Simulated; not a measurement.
# The 2H-WSe2 bilayer (2H stacking) between two gates, part 2 of 2

How do the bands of the 2H-WSe2 bilayer (2H stacking) follow a displacement field between two gates?

Plane-wave DFT, PBE-D3(BJ), built-in PAW (set soft_1); PAW set soft_1 (the session's first sound run).

So far, gap along the path (eV): step 3 (gated layer, displacement field 0) 1.28; step 5 (displacement field 1.81 V/nm) 1.26; step 6 (displacement field 2.71 V/nm) 1.24; step 7 (displacement field 3.62 V/nm) 1.22; step 8 (displacement field -1.81 V/nm) 1.26.

**9. The series together**

This step: plane-wave DFT, PBE-D3(BJ), built-in PAW (set soft_1); response to a displacement field between two gates; PAW set soft_1.

The potential behind each gate is read from every run and counted from the uncharged case.

Numbers from this step:

| Item | Value |
| --- | --- |
| electrostatic distance between the gates | 8.623 Å |
| geometric distance between the gates | 19.77 Å |

Electron's potential behind the upper gate less behind the lower, less the value without field. Table of step of the electron's potential energy between the gates by displacement field D/eps0:

```csv
displacement field D/eps0 (V/nm),step of the electron's potential energy between the gates (eV)
-1.81,-1.56
0.00,0
0.90,0.780
1.81,1.56
2.71,2.34
3.62,3.12
```

The smaller of the gaps on the path and on the k-mesh, counted as 0 under 0.03 eV. Gap against displacement field D/eps0:

```csv
displacement field D/eps0 (V/nm),gap (eV)
-1.81,1.26
0.00,1.28
0.90,1.27
1.81,1.26
2.71,1.24
3.62,1.22
```

By hand: 3.62 V/nm over the 19.77 Å between the sheets would give 7.16 V in vacuum; the run has 3.12 V, as over 8.62 Å.

**10. Varying the input**

This step: plane-wave DFT, PBE-D3(BJ), built-in PAW (set soft_1).

A run with a changed input: it repeats the earlier run at 0.905 V/nm with scf.n_extra_bands to 4 and scf.mixing.preconditioner to kerker.

input.yaml

```yaml
crystal:
  lattice:
    - [3.2822329453, 0.0, 0.0]
    - [-1.6411164727, 2.8424971118, 0.0]
    - [0.0, 0.0, 50.3713776879]
  atoms:
    - { symbol: Se, position: [0.3333333333, 0.6666666667, 0.4030066465] }
    - { symbol: W, position: [0.0, 0.0, 0.4364588473] }
    - { symbol: Se, position: [0.3333333333, 0.6666666667, 0.4698970656] }
    - { symbol: Se, position: [0.0, 0.0, 0.5301029344] }
    - { symbol: W, position: [0.3333333333, 0.6666666667, 0.5635411527] }
    - { symbol: Se, position: [0.0, 0.0, 0.5969933535] }
  periodic: [true, true, false]
  symmetry: { detect: true }
kpoints:
  mp_grid: { grid: [24, 24, 1] }
  band_path:
    path: [[0, 0, 0], [0.5, 0, 0], [0.33333333, 0.33333333, 0], [0, 0, 0]]
    npoints: 16
hamiltonian:
  xc: pbe
  dispersion: d3bj
  pseudopotentials: { kind: paw, paw: { folder: soft_1 } }
scf:
  occupations: { method: fermi_dirac, width: 0.02585 }
  convergence: { dr2_threshold: 1.0e-10 }
  n_extra_bands: 4
  mixing: { preconditioner: kerker }
output:
  forces: true
  eigenvalues: true
  write_potential: true
  write_density: true
  volumetric_format: npy
external_charges:
  - { charge: 0, barrier: 10, axis: 3, height: 33.571, sigma: 0.25 }
  - { charge: -0.004665, axis: 3, height: 35.071, sigma: 0.5 }
  - { charge: 0, barrier: 10, axis: 3, height: 16.8, sigma: 0.25 }
  - { charge: 0.004665, axis: 3, height: 15.3, sigma: 0.5 }
```

Launch:

```sh
$ dft run input.yaml --threads 4 --pin off --max-ram 8192MiB --backend cpu --events-out ev --progress --plain --runs-dir out
```

Elapsed: 4.5 min, on 4 threads of Arm Neoverse V2, shared host; peak memory 3 GiB.

Numbers from this step:

* gap on the k-mesh: 1.281 eV
* gap along the path: 1.272 eV
* smallest direct gap along the path: 1.581 eV
* gap, the smaller of path and mesh: 1.272 eV
* potential beyond the upper barrier and gate, less the barrier, from the Fermi level: 4.655 eV

Electronic bands along the path, in eV, zero at the Fermi level of the run, which the smearing sets inside the gap:

```csv
point,band 43,band 44,band 45,band 46,band 47,band 48,band 49,band 50
Γ,-1.89,-1.89,-1.36,-0.62,2.17,2.17,2.25,2.25
halfway,-2.26,-2.24,-1.79,-1.68,0.99,1.43,1.57,1.74
M,-1.85,-1.74,-1.73,-1.56,1.69,1.77,1.94,2.16
halfway,-3.11,-2.85,-1.24,-1.06,1.44,1.54,2.15,2.31
K,-3.16,-3.10,-0.86,-0.69,0.89,0.96,1.64,2.32
halfway,-2.15,-2.05,-1.60,-1.52,0.66,1.14,1.64,1.73
Γ,-1.89,-1.89,-1.36,-0.62,2.17,2.17,2.25,2.25
```

```csv
quantity,this run,earlier run,difference
gap along the path (eV),1.272,1.272,0
smallest direct gap along the path (eV),1.581,1.581,3.0e-6
gap on the k-mesh (eV),1.281,1.281,1.1e-6
"potential beyond the upper barrier and gate, less the barrier, from the Fermi level (eV)",4.655,4.656,-4.8e-5
```

Nothing in the table moves by 0.01 in its unit. The run took 82 SCF cycles against 16.

The path shows an indirect gap of 1.27 eV (valence top at Γ, conduction bottom between K and Γ). The least direct gap is 1.58 eV.

**11. Varying the input**

Another changed input: it repeats the earlier run at 0.905 V/nm with scf.occupations.method from fermi_dirac to methfessel_paxton, scf.occupations.width from 0.02585 to 0.025 and scf.n_extra_bands to 1.

input.yaml, as its differences from that of step 10:

```diff
@@ -24,6 +24,5 @@
 scf:
-  occupations: { method: fermi_dirac, width: 0.02585 }
+  occupations: { method: methfessel_paxton, width: 0.025 }
   convergence: { dr2_threshold: 1.0e-10 }
-  n_extra_bands: 4
-  mixing: { preconditioner: kerker }
+  n_extra_bands: 1
 output:
```

Wall time 70 s (4 threads); peak memory 1.5 GiB; 4.6 min of CPU time.

Numbers from this step:

```yaml
potential_beyond_the_upper_barrier_and_gate_less_the_barrier_from_the_fermi_level: 4.634 eV
```

Electronic bands along the path, in eV, zero at the Fermi level of the run, which the smearing sets inside the gap:

```csv
point,band 43,band 44,band 45,band 46,band 47
Γ,-1.91,-1.91,-1.38,-0.64,2.15
halfway,-2.29,-2.27,-1.81,-1.71,0.97
M,-1.88,-1.76,-1.75,-1.58,1.67
halfway,-3.14,-2.87,-1.26,-1.08,1.41
K,-3.19,-3.12,-0.88,-0.71,0.87
halfway,-2.17,-2.07,-1.62,-1.55,0.64
Γ,-1.91,-1.91,-1.38,-0.64,2.15
```

```csv
quantity,this run,earlier run,difference
gap along the path (eV),1.272,1.272,1.0e-6
smallest direct gap along the path (eV),1.581,1.581,0
gap on the k-mesh (eV),1.281,1.281,9.7e-7
"potential beyond the upper barrier and gate, less the barrier, from the Fermi level (eV)",4.634,4.656,-0.022
```

What moves beyond 0.01 in its unit (for the dipole 0.5 % and 5e-5 e·Å): potential beyond the upper barrier and gate, less the barrier, from the Fermi level (-0.0216 eV).

**12. Summary of results**

```json
{
 "gap with uncharged gates": "1.28 eV",
 "electrostatic distance between the gates": "8.62 Å",
 "geometric distance between the gates": "19.8 Å",
 "gap at 3.62 V/nm": "1.22 eV"
}
```

What this shows: The gap goes from 1.28 to 1.22 eV at 3.6 V/nm. The layers screen the field: the voltage is that of a vacuum gap 11.1 Å narrower than the real distance. The gates are charged sheets behind model barriers, not atoms. Gaps are the smaller of those on the path and on the mesh; band edges between these points would make them smaller still. Spin-orbit coupling is left out, which matters for the bands of elements this heavy.

[Logs are printed without paths, hosts, clocks, repeated set-up lines and the standing remarks that a program may print on its own settings, such as how far it seeks lower states.]

[Hosts, paths, dates, database ids (printed as entryN), source tags and the programs' standing remarks are cut or masked in the printed files.]

[Maps of the electrostatic potential energy from the program leave out the sawtooth potential of an applied field or a dipole correction, so their vacuum need not be flat; planar profiles and work functions include it.]
